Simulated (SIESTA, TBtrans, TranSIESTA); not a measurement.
# Transport through 7 atomic layers of GaAs(001), As-terminated, between Al(100) leads (relaxed at zero bias, lead layers held), part 3 of 4

Aim: how much does the transmission of 7 atomic layers of GaAs(001), As-terminated, between Al(100) leads (relaxed at zero bias, lead layers held) hang on the level of theory, and what does each level cost? The current runs along the third cell vector; the first and last atoms are layers of the leads.

SIESTA 5.4.2, TranSIESTA 5.4.2 and TBtrans 5.4.2; PBE, numerical atomic orbitals (DZP), PseudoDojo norm-conserving files converted to PSML; other levels are named step by step (the session's first sound run).

So far, transmission at the Fermi level: step 5 (T(E) at 0 V) 0.156. Also open channels of the lead: step 5 3.17.

### 7. T(E) at 0 V, case periodic cell

This step: PBE, numerical atomic orbitals (DZP), PseudoDojo norm-conserving files converted to PSML; Hamiltonian of the periodic cell between leads' self-energies (TBtrans 5.4.2).

TBT.fdf reads:

```
TS.Voltage 0 eV
TBT.HS DEV.TSHS
%block TBT.k
  12 0 0 0.0
  0 12 0 0.0
  0 0 1 0.0
%endblock TBT.k
%block TBT.Contour.line
  from -0.62 eV to 0.62 eV
  delta 0.04 eV
  method mid-rule
%endblock TBT.Contour.line
TBT.T.Bulk true
TBT.DOS.Gf true
TBT.T.Eig 0
TBT.Elecs.Eta 0.0001 eV
%include DEV.fdf
```

The run is started by

```sh
OMP_NUM_THREADS=1 mpirun -n 4 tbtrans TBT.fdf > periodic.tbt0.out
```

Log:

```text
[set-up: chosen lines alone; mixer, timer, moment and ruler lines and repeats of a warning are left out throughout]
                           *  WELCOME TO TBtrans  *
reinit: Reading from file TBT.fdf
reinit: System Label: DEV
tbt: Number of transport k-points = 74
tbt: Electronic temperature (reference)             =  300.0000 K
tbt: No applied bias
tbt:           >> Electrodes <<
tbt: >> Left
tbt:   Chemical shift                               =    0.000000 eV
tbt:   Electronic temperature                       =  300.000000 K
[...]
tbt:   Electronic temperature                       =  300.000000 K
tbt:   Electrode self-energy imaginary Eta          =  0.1000E-03 eV
ts:              >> TBtrans contour <<
 Left principal cell is perfect!
 Right principal cell is perfect!
Region (17): [A]-device
  [ 9 -- 25 ]
  [ 1 -- 8 ]
  [ 9 -- 14 ]
  [ 26 -- 33 ]
  [ 19 -- 25 ]
Region (3): [TRI] device region
tbt: [memory] sum of electrode and sparse: 23.785 MB
tbt: Estimated file size of DEV.TBT.nc: 4.095 MB
[...]
Currents (ensure entire Fermi function window):
Left -> Right, V [V] / I [A]:  0.00000     V /  0.00000     A
Left -> Right, V [V] / P [W]:  0.00000     V /  0.00000     W
```

Elapsed: 72 s, on 4 MPI ranks of Arm Neoverse V2, shared host; peak memory 0.26 GiB.

One spin. The transmission by energy, zero at the Fermi level:

energy (eV), transmission and a bar from the least value:
```
   -0.600      0.094 
   -0.560      0.094 
   -0.520      0.099 #
   -0.480      0.119 ####
   -0.440      0.139 ########
   -0.400      0.150 #########
   -0.360      0.146 #########
   -0.320      0.158 ###########
   -0.280      0.169 ############
   -0.240      0.160 ###########
   -0.200      0.157 ###########
   -0.160      0.162 ###########
   -0.120      0.151 #########
   -0.080      0.158 ###########
   -0.040      0.161 ###########
    0.000      0.168 ############
    0.040      0.182 ###############
    0.080      0.189 ################
    0.120      0.201 ##################
    0.160      0.208 ###################
    0.200      0.226 ######################
    0.240      0.234 #######################
    0.280      0.231 #######################
    0.320      0.275 ##############################
    0.360      0.260 ############################
    0.400      0.258 ###########################
    0.440      0.257 ###########################
    0.480      0.242 #########################
    0.520      0.259 ###########################
    0.560      0.256 ###########################
    0.600      0.261 ############################
```

The conductance is 0.171 G0, 5.5 % over that of the case PBE, DZP. The thermopower is negative, since T(E) rises through the Fermi level. Per area that is a resistance of 0.0123 Ω µm², or 11.7 fΩ m² once the contact resistance of the lead's 3.234 channels (thermal mean) is taken off.

### 8. The junction at zero bias, case basis SZP, periodic cell

This step: PBE, numerical atomic orbitals (SZP), PseudoDojo norm-conserving files converted to PSML; periodic run of the junction (SIESTA 5.4.2).

Changed here: basis SZP, periodic cell. A smaller basis is cheaper as a rule and a larger one more complete; the conductance shows what that is worth. The electrode was run again at this level first.

DEV.fdf reads:

```
SystemLabel DEV
NumberOfAtoms 33
NumberOfSpecies 3
%block ChemicalSpeciesLabel
  1 13 Al
  2 33 As
  3 31 Ga
%endblock ChemicalSpeciesLabel
LatticeConstant 1.0 Ang
%block LatticeVectors
  4.040000 0.000000 0.000000
  0.000000 4.040000 0.000000
  0.000000 0.000000 35.791878
%endblock LatticeVectors
AtomicCoordinatesFormat Ang
%block AtomicCoordinatesAndAtomicSpecies
  0.000000 0.000000 1.010000 1
  2.020000 2.020000 1.010000 1
  2.020000 0.000000 3.030000 1
  0.000000 2.020000 3.030000 1
  0.000000 0.000000 5.050000 1
  2.020000 2.020000 5.050000 1
  2.020000 0.000000 7.070000 1
  0.000000 2.020000 7.070000 1
  0.000000 -0.000000 8.904905 1
  2.020000 2.020000 8.992582 1
  2.020000 -0.000000 10.736831 1
  -0.000000 2.020000 10.918762 1
  0.000000 -0.000000 12.609167 2
  2.020000 -0.000000 14.113221 3
  2.020000 2.020000 15.499564 2
  0.000000 2.020000 16.885929 3
  0.000000 -0.000000 18.272116 2
  2.020000 0.000000 19.663518 3
  2.020000 2.020000 21.175690 2
  2.020000 -0.000000 23.060094 1
  0.000000 2.020000 22.871760 1
  -0.000000 0.000000 24.823379 1
  2.020000 2.020000 24.919179 1
  2.020000 0.000000 26.782074 1
  -0.000000 2.020000 26.794589 1
  0.000000 0.000000 28.721878 1
  2.020000 2.020000 28.721878 1
  2.020000 0.000000 30.741878 1
  0.000000 2.020000 30.741878 1
  0.000000 0.000000 32.761878 1
  2.020000 2.020000 32.761878 1
  2.020000 0.000000 34.781878 1
  0.000000 2.020000 34.781878 1
%endblock AtomicCoordinatesAndAtomicSpecies
XC.Functional GGA
XC.Authors PBE
PAO.BasisSize SZP
PAO.EnergyShift 0.01 Ry
PAO.SplitNorm 0.15
Mesh.Cutoff 250 Ry
ElectronicTemperature 300 K
Spin non-polarized
MaxSCFIterations 200
SCF.MustConverge true
SCF.DM.Tolerance 0.0001
SCF.H.Tolerance 0.001 eV
SCF.Mixer.Method Pulay
SCF.Mixer.Weight 0.05
SCF.Mixer.History 10
WriteMullikenPop 1
%block kgrid.MonkhorstPack
  6 0 0 0.0
  0 6 0 0.0
  0 0 2 0.0
%endblock kgrid.MonkhorstPack
%block TS.Elecs
  Left
  Right
%endblock TS.Elecs
%block TS.Elec.Left
  HS ELEC.TSHS
  DM-init bulk
  chemical-potential Left
  semi-inf-direction -A3
  electrode-position 1
  bulk true
  Eta 0.0001 eV
  Out-of-core true
  tbt.Out-of-core false
%endblock TS.Elec.Left
%block TS.Elec.Right
  HS ELEC.TSHS
  DM-init bulk
  chemical-potential Right
  semi-inf-direction +A3
  electrode-position end -1
  bulk true
  Eta 0.0001 eV
  Out-of-core true
  tbt.Out-of-core false
%endblock TS.Elec.Right
%block TS.ChemPots
  Left
  Right
%endblock TS.ChemPots
%block TS.ChemPot.Left
  mu V/2
  contour.eq
    begin
      C-Left
      T-Left
    end
%endblock TS.ChemPot.Left
%block TS.Contour.C-Left
  part circle
  from -60.0 eV + V/2 to -10 kT + V/2
  points 40
  method g-legendre
%endblock TS.Contour.C-Left
%block TS.Contour.T-Left
  part tail
  from prev to inf
  points 10
  method g-fermi
%endblock TS.Contour.T-Left
%block TS.ChemPot.Right
  mu -V/2
  contour.eq
    begin
      C-Right
      T-Right
    end
%endblock TS.ChemPot.Right
%block TS.Contour.C-Right
  part circle
  from -60.0 eV - V/2 to -10 kT - V/2
  points 40
  method g-legendre
%endblock TS.Contour.C-Right
%block TS.Contour.T-Right
  part tail
  from prev to inf
  points 10
  method g-fermi
%endblock TS.Contour.T-Right
TS.Elecs.Neglect.Principal true
TS.Contours.Eq.Pole 2.5 eV
%block TS.Contours.nEq
  neq
%endblock TS.Contours.nEq
%block TS.Contour.nEq.neq
  part line
  from -|V|/2 - 5 kT to |V|/2 + 5 kT
  delta 0.02 eV
  method mid-rule
%endblock TS.Contour.nEq.neq
Diag.ParallelOverK true
SaveElectrostaticPotential true
DM.UseSaveDM true
SolutionMethod diagon
TS.HS.Save true
```

The run is started by

```sh
OMP_NUM_THREADS=1 mpirun -n 4 siesta DEV.fdf > szp.scf0.out
```

Log:

```text
[...]
initatomlists: Number of atoms, orbitals, and projectors:     33   332   594
siesta: k-grid: Number of k-points = 46
Attempting to read DM from file... Failed...
InitMesh: MESH = 40 x 40 x 360 = 576000
[...]
iscf     Eharris(eV)        E_KS(eV)     FreeEng(eV)     dDmax    Ef(eV) dHmax(eV)
[...]
scf:   21   -19409.307432   -19409.307430   -19409.329325  0.000067 -4.281489  0.003471
   scf:   22   -19409.307437   -19409.307434   -19409.329327  0.000183 -4.281350  0.001814
   scf:   23   -19409.307435   -19409.307435   -19409.329328  0.000032 -4.281309  0.001322
   scf:   24   -19409.307435   -19409.307435   -19409.329328  0.000015 -4.281289  0.000936
[...]
SCF Convergence by DM+H criterion
max |DM_out - DM_in|         :     0.0000150758
max |H_out - H_in|      (eV) :     0.0009356340
SCF cycle converged after 24 iterations
siesta:         Total =  -19409.307435
siesta:         Fermi =      -4.281289
Job completed
```

Run time: 100 s. Hardware: 4 MPI ranks; peak memory 1.4 GiB.

Counted from each run's Fermi level, the end layer's on-site energies lie 0.074 eV from those of the bulk electrode, a step that scatters a little. The largest force on an atom between the electrode layers is 0.54 eV/Å.

### 9. Transmission at zero bias, case basis SZP, periodic cell

This step: PBE, numerical atomic orbitals (SZP), PseudoDojo norm-conserving files converted to PSML; Hamiltonian of the periodic cell between leads' self-energies (TBtrans 5.4.2).

TBT.fdf is that of step 7.

The run is started by

```sh
OMP_NUM_THREADS=1 mpirun -n 4 tbtrans TBT.fdf > szp.tbt0.out
```

Log:

```text
[set-up: chosen lines alone; mixer, timer, moment and ruler lines and repeats of a warning are left out throughout]
                           *  WELCOME TO TBtrans  *
reinit: Reading from file TBT.fdf
reinit: System Label: DEV
tbt: Number of transport k-points = 74
tbt: Electronic temperature (reference)             =  300.0000 K
tbt: No applied bias
tbt:           >> Electrodes <<
tbt: >> Left
tbt:   Chemical shift                               =    0.000000 eV
tbt:   Electronic temperature                       =  300.000000 K
[...]
tbt:   Electronic temperature                       =  300.000000 K
tbt:   Electrode self-energy imaginary Eta          =  0.1000E-03 eV
ts:              >> TBtrans contour <<
 Left principal cell is perfect!
 Right principal cell is perfect!
Region (17): [A]-device
  [ 9 -- 25 ]
  [ 1 -- 8 ]
  [ 9 -- 14 ]
  [ 26 -- 33 ]
  [ 19 -- 25 ]
Region (3): [TRI] device region
tbt: [memory] sum of electrode and sparse: 14.447 MB
tbt: Estimated file size of DEV.TBT.nc: 2.939 MB
[...]
Currents (ensure entire Fermi function window):
Left -> Right, V [V] / I [A]:  0.00000     V /  0.00000     A
Left -> Right, V [V] / P [W]:  0.00000     V /  0.00000     W
```

Run time: 28 s. Hardware: 4 MPI ranks; peak memory 0.22 GiB.

One spin. The transmission by energy, zero at the Fermi level:

```tsv
energy (eV)	transmission
-0.600	0.0845
-0.560	0.0806
-0.520	0.0861
-0.480	0.0969
-0.440	0.118
-0.400	0.135
-0.360	0.130
-0.320	0.139
-0.280	0.153
-0.240	0.153
-0.200	0.149
-0.160	0.152
-0.120	0.146
-0.080	0.144
-0.040	0.149
0.000	0.160
0.040	0.168
0.080	0.175
0.120	0.181
0.160	0.190
0.200	0.229
0.240	0.230
0.280	0.222
0.320	0.245
0.360	0.253
0.400	0.246
0.440	0.249
0.480	0.236
0.520	0.251
0.560	0.238
0.600	0.242
```

The conductance is 0.159 G0, 1.5 % under that of the case PBE, DZP. Per area that is a resistance of 0.0132 Ω µm².

### 10. Self-consistent junction, 0 V, case functional LDA, periodic cell

This step: LDA, numerical atomic orbitals (DZP), PseudoDojo norm-conserving files converted to PSML; periodic run of the junction (SIESTA 5.4.2).

Changed here: functional LDA, periodic cell. The functional moves the levels of the channel against the Fermi level. The electrode was run again at this level first.

Edit DEV.fdf of step 8 so:

```diff
@@ -50,5 +50,5 @@
 %endblock AtomicCoordinatesAndAtomicSpecies
-XC.Functional GGA
-XC.Authors PBE
-PAO.BasisSize SZP
+XC.Functional LDA
+XC.Authors PW92
+PAO.BasisSize DZP
 PAO.EnergyShift 0.01 Ry
```

The run is started by

```sh
OMP_NUM_THREADS=1 mpirun -n 4 siesta DEV.fdf > lda.scf0.out
```

Log:

```text
[...]
initatomlists: Number of atoms, orbitals, and projectors:     33   464   594
siesta: k-grid: Number of k-points = 46
Attempting to read DM from file... Failed...
InitMesh: MESH = 40 x 40 x 360 = 576000
[...]
iscf     Eharris(eV)        E_KS(eV)     FreeEng(eV)     dDmax    Ef(eV) dHmax(eV)
[...]
scf:   21   -19431.549003   -19431.549003   -19431.572688  0.000046 -4.519649  0.004324
   scf:   22   -19431.549002   -19431.549003   -19431.572691  0.000163 -4.519703  0.001560
   scf:   23   -19431.549003   -19431.549003   -19431.572691  0.000019 -4.519709  0.001212
   scf:   24   -19431.549002   -19431.549003   -19431.572691  0.000039 -4.519723  0.000498
[...]
SCF Convergence by DM+H criterion
max |DM_out - DM_in|         :     0.0000386277
max |H_out - H_in|      (eV) :     0.0004976334
SCF cycle converged after 24 iterations
siesta:         Total =  -19431.549003
siesta:         Fermi =      -4.519723
Job completed
```

Elapsed: 3 min, on 4 MPI ranks; peak memory 1.7 GiB.

Counted from each run's Fermi level, the end layer's on-site energies lie 0.072 eV from those of the bulk electrode, a step that scatters a little.

### 11. T(E) at 0 V, case functional LDA, periodic cell

This step: LDA, numerical atomic orbitals (DZP), PseudoDojo norm-conserving files converted to PSML; Hamiltonian of the periodic cell between leads' self-energies (TBtrans 5.4.2).

TBT.fdf is that of step 9.

The run is started by

```sh
OMP_NUM_THREADS=1 mpirun -n 4 tbtrans TBT.fdf > lda.tbt0.out
```

Log:

```text
[set-up: chosen lines alone; mixer, timer, moment and ruler lines and repeats of a warning are left out throughout]
                           *  WELCOME TO TBtrans  *
reinit: Reading from file TBT.fdf
reinit: System Label: DEV
tbt: Number of transport k-points = 74
tbt: Electronic temperature (reference)             =  300.0000 K
tbt: No applied bias
tbt:           >> Electrodes <<
tbt: >> Left
tbt:   Chemical shift                               =    0.000000 eV
tbt:   Electronic temperature                       =  300.000000 K
[...]
tbt:   Electronic temperature                       =  300.000000 K
tbt:   Electrode self-energy imaginary Eta          =  0.1000E-03 eV
ts:              >> TBtrans contour <<
 Left principal cell is perfect!
 Right principal cell is perfect!
Region (17): [A]-device
  [ 9 -- 25 ]
  [ 1 -- 8 ]
  [ 9 -- 14 ]
  [ 26 -- 33 ]
  [ 19 -- 25 ]
Region (3): [TRI] device region
tbt: [memory] sum of electrode and sparse: 23.784 MB
tbt: Estimated file size of DEV.TBT.nc: 4.095 MB
[...]
Currents (ensure entire Fermi function window):
Left -> Right, V [V] / I [A]:  0.00000     V /  0.00000     A
Left -> Right, V [V] / P [W]:  0.00000     V /  0.00000     W
```

The job ended after 72 s (4 MPI ranks; peak memory 0.26 GiB).

One spin. Table of transmission by energy, zero at the Fermi level:

```tsv
energy (eV)	transmission
-0.600	0.113
-0.560	0.121
-0.520	0.122
-0.480	0.133
-0.440	0.156
-0.400	0.148
-0.360	0.168
-0.320	0.173
-0.280	0.180
-0.240	0.175
-0.200	0.172
-0.160	0.178
-0.120	0.182
-0.080	0.183
-0.040	0.192
0.000	0.197
0.040	0.207
0.080	0.224
0.120	0.240
0.160	0.233
0.200	0.266
0.240	0.252
0.280	0.278
0.320	0.273
0.360	0.276
0.400	0.276
0.440	0.261
0.480	0.297
0.520	0.283
0.560	0.279
0.600	0.280
```

The conductance is 0.200 G0, 23 % over that of the case PBE, DZP. The thermopower is negative, since T(E) rises through the Fermi level. Per area that is a resistance of 0.0106 Ω µm², or 9.91 fΩ m² once the contact resistance of the lead's 3.304 channels (thermal mean) is taken off.

### 12. The junction at zero bias

This step: PBE, numerical atomic orbitals (DZP), PseudoDojo norm-conserving files converted to PSML; periodic run of the junction (SIESTA 5.4.2).

 The transverse mesh named in this case acts in the transmission step alone.

Edit DEV.fdf of step 10 so:

```diff
@@ -50,4 +50,4 @@
 %endblock AtomicCoordinatesAndAtomicSpecies
-XC.Functional LDA
-XC.Authors PW92
+XC.Functional GGA
+XC.Authors PBE
 PAO.BasisSize DZP
```

The run is started by

```sh
OMP_NUM_THREADS=1 mpirun -n 4 siesta DEV.fdf > dense.scf0.out
```

Log:

```text
[...]
initatomlists: Number of atoms, orbitals, and projectors:     33   464   594
siesta: k-grid: Number of k-points = 46
Attempting to read DM from file... Failed...
InitMesh: MESH = 40 x 40 x 360 = 576000
[...]
iscf     Eharris(eV)        E_KS(eV)     FreeEng(eV)     dDmax    Ef(eV) dHmax(eV)
[...]
scf:   20   -19418.523041   -19418.523032   -19418.545116  0.000424 -4.296409  0.003630
   scf:   21   -19418.523034   -19418.523033   -19418.545117  0.000101 -4.296367  0.002791
   scf:   22   -19418.523037   -19418.523035   -19418.545118  0.000096 -4.296296  0.001281
   scf:   23   -19418.523037   -19418.523036   -19418.545119  0.000066 -4.296231  0.000769
[...]
SCF Convergence by DM+H criterion
max |DM_out - DM_in|         :     0.0000663513
max |H_out - H_in|      (eV) :     0.0007689978
SCF cycle converged after 23 iterations
siesta:         Total =  -19418.523036
siesta:         Fermi =      -4.296231
Job completed
```

It took 2.9 min on 4 MPI ranks; peak memory 1.7 GiB.

Counted from each run's Fermi level, the end layer's on-site energies lie 0.069 eV from those of the bulk electrode, a step that scatters a little.

(Continued in part 4 of 4.)

[Logs are printed without paths, hosts, clocks, repeated set-up lines and the standing remarks that a program may print on its own settings, such as how far it seeks lower states.]

[Hosts, paths, dates, database ids (printed as entryN), source tags and the programs' standing remarks are cut or masked in the printed files.]

[The hand estimate by Mott's formula is printed only where it lies within 25 % of the full integral.]
